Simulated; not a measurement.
The 1T-FeBrI monolayer under a gate. The cell holds 3 atoms: 1 I, 1 Fe and 1 Br. Its edges and angles: a = 3.828 Å, b = 3.828 Å, c = 36.124 Å, α = 90.0°, β = 90.0°, γ = 120.0°. Vacuum lies along c. The calculation used plane-wave DFT, PBE-D3(BJ), built-in PAW (and 1 further level or step), with cutoff 420 eV, 48×48×1 k-mesh, Fermi-Dirac occupations, smearing width 0.02585 eV, collinear spin, 1 layers, stack 1T-FeBrI monolayer, gates one, above, added electrons 0, PAW set soft 2, distance from the layer to a gate 4 Å, starting moments 0.18 3.43 0.14 μB in one of its runs. The gap with uncharged gates is none. The gate voltage at 15×10¹³ holes per cm² is -9.12 V. The gate voltage at 15×10¹³ electrons per cm² is +8.73 V. The total capacitance near 11.5×10¹³ holes per cm² are 2.62 µF/cm². It took 10 runs, 59 min in all on 4 threads of Arm Neoverse V2, shared host (the runs of this entry). Putting 15×10¹³ holes per cm² on the layer takes -9.12 V on the gate; how far the Fermi level moves against the bands is taken for single layers without spin and with an even electron count alone. Plates 4 Å apart would give 2.21 µF/cm² in vacuum; the computed total runs from 2.6 to 2.80 µF/cm². A value over that of the plates means that the screening charge has its centre outside the outer atoms; a low density of states works the other way. The run is spin-polarised, with a total moment of 4.00 μB a cell (absolute 4.03). The program's warnings: dispersion switch in reach and xc potential rough in thin density. Spin-orbit coupling is left out, which matters for the bands of elements this heavy.

```xyz
3
Lattice="3.8276 0.0000 0.0000 -1.9138 3.3148 0.0000 0.0000 0.0000 36.1236" Properties=species:S:1:pos:R:3
I     1.9138    1.1049   16.5000
Fe    0.0000    0.0000   18.1876
Br    0.0000    2.2099   19.6236
```

[Logs are printed without paths, hosts, clocks, repeated set-up lines and the standing remarks that a program may print on its own settings, such as how far it seeks lower states.]

[Hosts, paths, dates, database ids (printed as entryN), source tags and the programs' standing remarks are cut or masked in the printed files.]

[Maps of the electrostatic potential energy from the program leave out the sawtooth potential of an applied field or a dipole correction, so their vacuum need not be flat; planar profiles and work functions include it.]
